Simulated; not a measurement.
# PtS2/PtS2 (1T bilayer): band gap by G0W0 on PBE, part 2 of 2

Wanted: the fundamental gap of PtS2/PtS2 (1T bilayer) with a many-body correction, and what it costs.

PBE, then G0W0 on it, plane waves, PAW. Known limits of the many-body steps: not at the basis limit; coarse mesh for a sheet; no spin polarisation; d states lean on the start; no spin-orbit coupling.

So far. Step 3 (The PBE band structure): The gap is indirect, with the least direct gap 0.36 eV higher.

### Step 4. The quasiparticle correction

G0W0 replaces the xc potential by the self-energy, built once from these orbitals. Only a window of levels is corrected, while the sums run over the empty bands that the input names. This step takes PAW set soft_1 files.

This step: G0W0 on PBE, plane waves, PAW; PAW set soft_1.

The input, input.yaml:

```yaml
crystal:
  lattice:
    - [3.5482051191, 0.0, 0.0]
    - [-1.7741025596, 3.072835771, 0.0]
    - [0.0, 0.0, 38.4]
  atoms:
    - { symbol: Pt, position: [0.0, 0.0, 0.4332705896] }
    - { symbol: S, position: [0.3333333333, 0.6666666667, 0.4651733962] }
    - { symbol: S, position: [0.6666666667, 0.3333333333, 0.4009256785] }
    - { symbol: Pt, position: [0.3333333333, 0.6666666667, 0.5667712409] }
    - { symbol: S, position: [0.0, 0.0, 0.5990743215] }
    - { symbol: S, position: [0.6666666667, 0.3333333333, 0.53471209] }
  periodic: [true, true, false]
kpoints:
  mp_grid: { grid: [6, 6, 1] }
hamiltonian:
  xc: pbe
  pseudopotentials: { kind: paw, paw: { folder: soft_1 } }
scf:
  occupations: { method: fixed }
  convergence: { dr2_threshold: 1.0e-10 }
gw:
  n_empty_bands: 617
  ecut_chi: 75.0
  qp_bands: [v2, c2]
  qp_kpoints: band_edges
  screening: { model: contour_deformation }
```

Command:

```
dft run input.yaml --threads 4 --pin off --max-ram 17510MiB --backend cpu --events-out ev --progress --plain --runs-dir out
```

Numbers of over 12 decimals in the logs are rounded to 6 here.

Output:

```text
[...]
Crystal: 6 atoms, lattice volume = 418.677 Å³
Basis set: ecut = 420 eV, 8067 PW (Γ)
Bands: 36, of which v1, the nominal top of the filled ones, is band 30 counted from 1 (29 counted from 0)
Symmetry: 6 space group operations
[...]
k-points: 7 of 36 (time reversal used)
[...]
SCF iter   1: F=—  HF=-28662.432178 eV  |F-HF|=—  |Δ(HF+E_count)|=         —  Δρ=5.22e-2  dr2=1.39e1  ethr=3.10e-3  ⟨swp⟩=7.4  Hψ=1435  notcnv=0  defer=20
[...]
SCF iter  16: F=-28659.801147 eV  HF=-28659.801147 eV  |F-HF|=1.16e-10  |Δ(HF+E_count)|=  1.09e-11  Δρ=4.79e-8  dr2=1.86e-11  ethr=1.00e-12  ⟨swp⟩=23.0  Hψ=1737  notcnv=0
SCF 1 converged in 16 iterations: F = -28659.801147 eV  dr2 = 1.86e-11
[...]
G₀W₀ screening: q 1/7
[... further progress lines ...]
SCF converged after 16 iterations
Free energy (F): -28659.801147 eV
[...]
Internal energy: -28659.801147 eV  (E = F + TS)
E sigma→0 (E₀):  -28659.801147 eV
Fermi energy:    -5.802429 eV
[...]
--- Band table (eV; the first three rows and the last of 7) ---
  k-point 0: bands = [... 26 lower, -6.7405, -6.5629, -6.5629, -6.1022, -3.2641, -3.2641, -3.0307, -3.0307, ... 2 higher]
  k-point 1: bands = [... 26 lower, -6.5916, -6.4866, -6.4267, -5.8024, -4.3264, -4.1124, -3.6299, -3.3361, ... 2 higher]
  k-point 2: bands = [... 26 lower, -7.3161, -7.1248, -6.9986, -6.5924, -4.4031, -3.7953, -3.7032, -3.3435, ... 2 higher]
  k-point 6: bands = [... 26 lower, -7.2650, -7.1301, -6.9684, -6.9552, -4.4823, -4.2774, -4.1623, -3.7952, ... 2 higher]
--- G₀W₀: contour deformation, 7 samples at zero and on the imaginary axis and 1 off it, 36 q-points, 617 empty bands' worth ---
  eigenvalues of the whole cell's RPA ε∞ on this k-mesh (on a slab, of 1 + 4πα/V) = 1.2310, 5.0536, 5.0536; static W/v taken at q = 0 is 0.378621
  bands read: the sum over 647 bands ends inside a degenerate multiplet in 1 slot, whose members it reads at an even weight; the widest, k=0: bands 647 to 648 (counted from 1) at 1/2 each
  gw.qp_kpoints: band_edges: 6 of 7 stored k-points solved, in 1 pass; an edge of the gap read off the rows below is read off those points alone
    valence top: of the k-points left out ik 3 came nearest to being solved in a further pass, in band 30 (counted from 1, as in the quasiparticle table): it holds the edge there only if its correction is more favourable than any solved in that band by at least 1.775 eV; those differ by 0.099 eV
    conduction bottom: of the k-points left out ik 3 came nearest to being solved in a further pass, in band 31 (counted from 1, as in the quasiparticle table): it holds the edge there only if its correction is more favourable than any solved in that band by at least 0.840 eV; those differ by 0.080 eV
    ik  band        ε_KS         Σx   Σc(E_QP)       V_xc       Z   E_QP_lin       E_QP  E_QP is
     0    29     -6.5629   -18.3114     1.7046   -16.3987  0.7164    -6.7724    -6.7710  root
     0    30     -6.1022   -18.4263     1.6368   -16.5925  0.7159    -6.3004    -6.2993  root
     0    31     -3.2641   -16.8815    -3.2034   -20.6899  0.6965    -2.6439    -2.6592  root
     0    32     -3.2641   -16.8815    -3.2034   -20.6899  0.6965    -2.6439    -2.6592  root
     1    29     -6.4267   -21.7212     2.5689   -18.8849  0.7119    -6.6966    -6.6941  root
     1    30     -5.8024   -20.7358     1.8871   -18.6826  0.7210    -5.9692    -5.9685  root
     1    31     -4.3264   -16.3975    -2.8185   -19.7409  0.7288    -3.7928    -3.8017  root
     1    32     -4.1124   -16.3810    -2.9103   -19.8335  0.7262    -3.5599    -3.5701  root
     2    29     -6.9986   -21.8758     2.7976   -18.8066  0.7000    -7.2727    -7.2702  root
     2    30     -6.5924   -21.9032     2.6105   -19.0500  0.7094    -6.8371    -6.8350  root
     2    31     -4.4031   -17.2543    -2.9103   -20.7163  0.7272    -3.8416    -3.8514  root
     2    32     -3.7953   -16.7465    -3.1933   -20.5088  0.7127    -3.2106    -3.2263  root
     4    29     -6.4862   -20.8935     2.3621   -18.2763  0.7130    -6.7435    -6.7413  root
     4    30     -6.1721   -21.2966     2.1837   -18.9137  0.7186    -6.3725    -6.3713  root
     4    31     -4.4556   -15.9548    -2.9722   -19.4657  0.7281    -3.9076    -3.9170  root
     4    32     -4.3014   -16.4803    -3.0362   -20.0822  0.7255    -3.7249    -3.7358  root
     5    29     -6.9007   -23.3154     2.9616   -20.0917  0.7082    -7.1654    -7.1628  root
     5    30     -6.7202   -23.5092     2.9313   -20.3301  0.7106    -6.9702    -6.9679  root
     5    31     -4.3757   -16.3082    -2.9866   -19.8368  0.7255    -3.8239    -3.8338  root
     5    32     -4.1216   -16.3576    -3.1333   -20.0580  0.7202    -3.5425    -3.5545  root
     6    29     -6.9684   -25.3861     3.4665   -21.6620  0.7053    -7.2285    -7.2260  root
     6    30     -6.9552   -25.2396     3.4494   -21.5253  0.7044    -7.2229    -7.2201  root
     6    31     -4.4823   -16.7012    -3.0834   -20.3543  0.7255    -3.9018    -3.9126  root
     6    32     -4.2774   -16.2238    -3.2416   -20.0266  0.7215    -3.7048    -3.7162  root
```

The job ended after 10 min (4 threads of Arm Neoverse V2, shared host; peak memory 7.4 GiB).

This step gave:

```yaml
bands_summed: 647
plane_waves_in_the_screening_matrix: 673
q_points_in_the_mesh: 36
g0w0_gap_on_the_mesh: 2.052 eV
k_of_the_valence_top: 0, 0.1667, 0
k_of_the_conduction_bottom: 0.1667, 0.1667, 0
starting_gap_on_the_mesh: 1.320 eV
z_at_the_valence_top: 0.7210
z_at_the_conduction_bottom: 0.7281
least_direct_g0w0_gap_on_the_computed_points: 2.167 eV
```

The gap on the mesh goes from 1.32 eV to 2.05 eV, a correction of +0.73 eV, though a band edge has moved to another state. The start differs from the 1.04 eV found before because this mesh misses an edge.

Limits: finite bands, cutoff and mesh; coarse mesh for a sheet; no spin polarisation; d states lean on the start; no spin-orbit coupling. v1 is the top filled band, c1 the lowest empty one. Levels before and after the correction, in eV, zero at the valence-band top of each column:

```
           conduction bottom  valence top
Kohn-Sham               1.32         0.00
     G0W0               2.05         0.00
```

```
                        level  occupation  energy (eV)
Kohn-Sham      (0 0.167 0) v2           2       -0.624
Kohn-Sham      (0 0.167 0) v1           2        0.000
Kohn-Sham      (0 0.167 0) c1           0        1.476
Kohn-Sham      (0 0.167 0) c2           0        1.690
Kohn-Sham  (0.167 0.167 0) v2           2       -0.684
Kohn-Sham  (0.167 0.167 0) v1           2       -0.370
Kohn-Sham  (0.167 0.167 0) c1           0        1.347
Kohn-Sham  (0.167 0.167 0) c2           0        1.501
     G0W0      (0 0.167 0) v2           2       -0.726
     G0W0      (0 0.167 0) v1           2        0.000
     G0W0      (0 0.167 0) c1           0        2.167
     G0W0      (0 0.167 0) c2           0        2.398
     G0W0  (0.167 0.167 0) v2           2       -0.773
     G0W0  (0.167 0.167 0) v1           2       -0.403
     G0W0  (0.167 0.167 0) c1           0        2.052
     G0W0  (0.167 0.167 0) c2           0        2.233
```

The parts of the quasiparticle energy at the two band edges (eV; QP = start + Σx + Σc − Vxc):

```
 run               edge  start      Σx     Σc     Vxc     Z     QP
G0W0        valence top  -5.80  -20.74   1.89  -18.68  0.72  -5.97
G0W0  conduction bottom  -4.46  -15.95  -2.97  -19.47  0.73  -3.92
```

 Where G0W0 reorders the edges (G0W0), the two states listed lie further apart at the start than the starting gap.

### Step 5. Spin-orbit coupling

The many-body steps leave out spin-orbit coupling, so its effect is taken from a two-component run, with twice the bands.

This step: DFT, PBE with spin-orbit coupling, plane waves, PAW; PAW set soft_1.

input.yaml: that of step 4 with these lines changed.

```diff
@@ -15,13 +15,23 @@
   mp_grid: { grid: [6, 6, 1] }
+  band_path:
+    path:
+      - [0.0, 0.0, 0.0]
+      - [0.5, 0.0, 0.0]
+      - [0.3333333333, 0.3333333333, 0.0]
+      - [0.0666666667, 0.0666666667, 0.0]
+      - [0.25, 0.0, 0.0]
+      - [0.2, 0.0, 0.0]
+    npoints: 1
 hamiltonian:
   xc: pbe
-  pseudopotentials: { kind: paw, paw: { folder: soft_1 } }
+  pseudopotentials: { kind: paw_fr, paw: { folder: soft_1 } }
 scf:
-  occupations: { method: fixed }
-  convergence: { dr2_threshold: 1.0e-10 }
-gw:
-  n_empty_bands: 617
-  ecut_chi: 75.0
-  qp_bands: [v2, c2]
-  qp_kpoints: band_edges
-  screening: { model: contour_deformation }
+  occupations: { method: fermi_dirac, width: 0.02 }
+  n_extra_bands: 12
+magnetization:
+  noncollinear: true
+  spin_orbit: true
+output:
+  eigenvalues: true
+  forces: true
+  stress: true
```

Output:

```text
[...]
non-collinear run that drives no moment, with spin-orbit: no starting moment large enough to seed its density (crystal.atoms[].spin), no starting occupations that ask for one, no magnetisation constraint and no magnetic field, so the semilocal B_xc is pinned to zero
Crystal: 6 atoms, lattice volume = 418.677 Å³
Basis set: ecut = 420 eV, 8067 PW (Γ), exchange–correlation on 48×48×540 points (8 copies of the dense FFT grid, shifted against one another)
Bands: 72, of which v1, the nominal top of the filled ones, is band 60 counted from 1 (59 counted from 0)
Symmetry: 6 space group operations + 6 with time reversal
[...]
k-points: 7 of 36 (time reversal used)
Projection manifold: j_resolved (fully-relativistic pseudo-atomic orbitals)
[...]
SCF iter   1: F=—  HF=-28732.117086 eV  |F-HF|=—  |Δ(HF+E_count)|=         —  Δρ=5.36e-2  dr2=1.53e1  dr2_m=0.00e0 (ungated)  ethr=3.10e-3  |M|=0.00e0 ∫|m|=0.00e0 μB  |m|>n=0.0e0 m-floor=0.0e0 τ_xc=0.0e0  β_m=0.30  ⟨swp⟩=20.9  Hψ=4361  notcnv=0
[...]
spin=Noncollinear: Resta preconditioning applied to the charge; magnetization (m_x, m_y, m_z) channels mix plain (no charge-response kernel on spin).
SCF iter   2: F=—  HF=-28729.259855 eV  |F-HF|=—  |Δ(HF+E_count)|=    2.86e0  Δρ=1.85e-2  dr2=4.97e-1  dr2_m=0.00e0 (ungated)  ethr=3.10e-3  |M|=0.00e0 ∫|m|=0.00e0 μB  |m|>n=0.0e0 m-floor=0.0e0 τ_xc=0.0e0  β_m=0.32  ⟨swp⟩=4.4  Hψ=1488  notcnv=0  defer=28
[...]
SCF iter  13: F=-28729.201898 eV  HF=-28729.201898 eV  |F-HF|=1.09e-8  |Δ(HF+E_count)|=   3.63e-8  Δρ=1.13e-6  dr2=2.65e-8  dr2_m=0.00e0 (ungated)  ethr=1.67e-10  |M|=0.00e0 ∫|m|=0.00e0 μB  |m|>n=0.0e0 m-floor=0.0e0 τ_xc=0.0e0  ⟨swp⟩=22.1  Hψ=3354  notcnv=0
SCF 1 converged in 13 iterations: F = -28729.201898 eV  dr2 = 2.65e-8
[...]
SCF converged after 13 iterations
Magnetization: |M| = 0.0000 μB,  M = (+0.0000, +0.0000, +0.0000) μB
Absolute magnetization: 0.0000 μB (∫|m|)
  site 0: m = (+0.0000, +0.0000, +0.0000) μB, |m| = 0.0000 μB  (R = 0.98 Å)
  site 1: m = (+0.0000, +0.0000, +0.0000) μB, |m| = 0.0000 μB  (R = 0.98 Å)
  site 2: m = (+0.0000, +0.0000, +0.0000) μB, |m| = 0.0000 μB  (R = 0.99 Å)
  site 3: m = (+0.0000, +0.0000, +0.0000) μB, |m| = 0.0000 μB  (R = 0.99 Å)
  site 4: m = (+0.0000, +0.0000, +0.0000) μB, |m| = 0.0000 μB  (R = 0.99 Å)
  site 5: m = (+0.0000, +0.0000, +0.0000) μB, |m| = 0.0000 μB  (R = 0.99 Å)
Free energy (F): -28729.201898 eV
[...]
Internal energy: -28729.201898 eV  (E = F + TS)
E sigma→0 (E₀):  -28729.201898 eV
Fermi energy:    -5.129599 eV
[...]
--- Forces (eV/Å), atoms counted from 1 ---
  atom   1  Pt    -0.00000000    -0.00000000    -0.11015190
  atom   2  S     -0.00000000     0.00000000    -0.02770396
  atom   3  S      0.00000000    -0.00000000    -0.11504775
  atom   4  Pt     0.00000000    -0.00000000     0.10363713
  atom   5  S      0.00000000    -0.00000000     0.11708590
  atom   6  S     -0.00000000     0.00000000     0.03221389
  max |Σ_I F_I| component: 3.33e-5 eV/Å
--- 2D stress c σ (N/m, compression-positive) ---
        3.172224       0.000000       0.000000
        0.000000       3.172224       0.000000
        0.000000       0.000000       0.000000
  P = ½ c Tr σ = 3.1722 N/m
--- Band table (eV; the first three rows and the last of 7) ---
  k-point 0: bands = [... 56 lower, -6.4742, -6.4742, -6.0993, -6.0993, -3.3867, -3.3867, -3.1572, -3.1572, ... 8 higher]
  k-point 1: bands = [... 56 lower, -6.3590, -6.3260, -5.7928, -5.7922, -4.3333, -4.2999, -4.1259, -4.0955, ... 8 higher]
  k-point 2: bands = [... 56 lower, -6.8860, -6.8718, -6.5384, -6.5108, -4.3816, -4.3707, -3.8005, -3.7976, ... 8 higher]
  k-point 6: bands = [... 56 lower, -7.0294, -6.9261, -6.8719, -6.8652, -4.4947, -4.4102, -4.3093, -4.2074, ... 8 higher]
```

Wall time 37 s (4 threads); peak memory 2.2 GiB; 2.4 min of CPU time.

This step gave:

```
gap                             : 1.053 eV
valence top at                  : k = (0.067, 0.067, 0.000)
conduction bottom at            : k = (0.250, 0.000, 0.000)
least direct gap                : 1.381 eV
cell height                     : 38.4 Å
thickness between outer atoms   : 7.609 Å
ionisation potential (top face) : 5.678 eV
electron affinity (top face)    : 4.624 eV
```

The gap stands +0.02 eV against PBE.

With spin-orbit coupling the PBE gap goes from 1.036 eV to 1.053 eV, a change of +0.017 eV, read at the same corners and edge points and on the mesh. Added to the G0W0 gap, 2.052 eV, it gives 2.069 eV.

### Step 6. What came out

| Item | Value |
| --- | --- |
| PBE gap | 1.04 eV, indirect |
| G0W0 gap on the mesh | 2.05 eV, from k = (0.000, 0.167, 0.000) to k = (0.167, 0.167, 0.000) |
| with the spin-orbit change | 2.07 eV |
| GW settings | 6×6×1 mesh, 617 empty bands, screening to 75 eV, PAW set soft_1 files |
| known limits | not at the basis limit; coarse mesh for a sheet; no spin polarisation; d states lean on the start |

G0W0 changes the gap by +0.73 eV, from 1.32 eV to 2.05 eV on the mesh. The two states that bound the G0W0 gap shift by −0.17 and +0.54 eV on the run's own scale; in a sheet such absolute shifts are far from their band limit. G0W0 reorders the edges: its gap runs from (0.000, 0.167, 0.000) to (0.167, 0.167, 0.000), states that lie 1.35 eV apart in PBE. Like for like they move by +0.70 eV; the correction varies over the zone, so a rigid shift is only rough here. Z is 0.72 and 0.73 at the edges, as usual for well-defined quasiparticles. The GW step took 10 min, about 73 times the 8.2 s of the PBE step. The run is at finite bands, cutoff and mesh; with a second rung (279 bands and 41 eV gave 1.99 eV, 647 bands and 75 eV 2.05 eV), a line in one over the bands estimates the limit at 2.10 eV on this mesh. The mesh in the plane is coarse for a sheet; gap and any exciton binding can still move on denser ones. The runs have no spin polarisation. For a closed low-spin shell that is the natural state; where a d or f shell is open it is a constraint, and the gap is then not the crystal's own. With d states at the gap, one-shot GW leans hard on its start.

[Paths, hosts, dates, memory and timing lines, banners, echoed tables and standing remarks are left out of the program output.]

[Logs are printed without paths, hosts, clocks, repeated set-up lines and the standing remarks that a program may print on its own settings, such as how far it seeks lower states.]

[Runs of the session that timed out or met a known fault of the program may be left out.]

[Cells called generated may have been cut or substituted from an entry of the Crystallography Open Database or the Materials Project.]

[Hosts, paths, dates, database ids (printed as entryN), source tags and the programs' standing remarks are cut or masked in the printed files.]
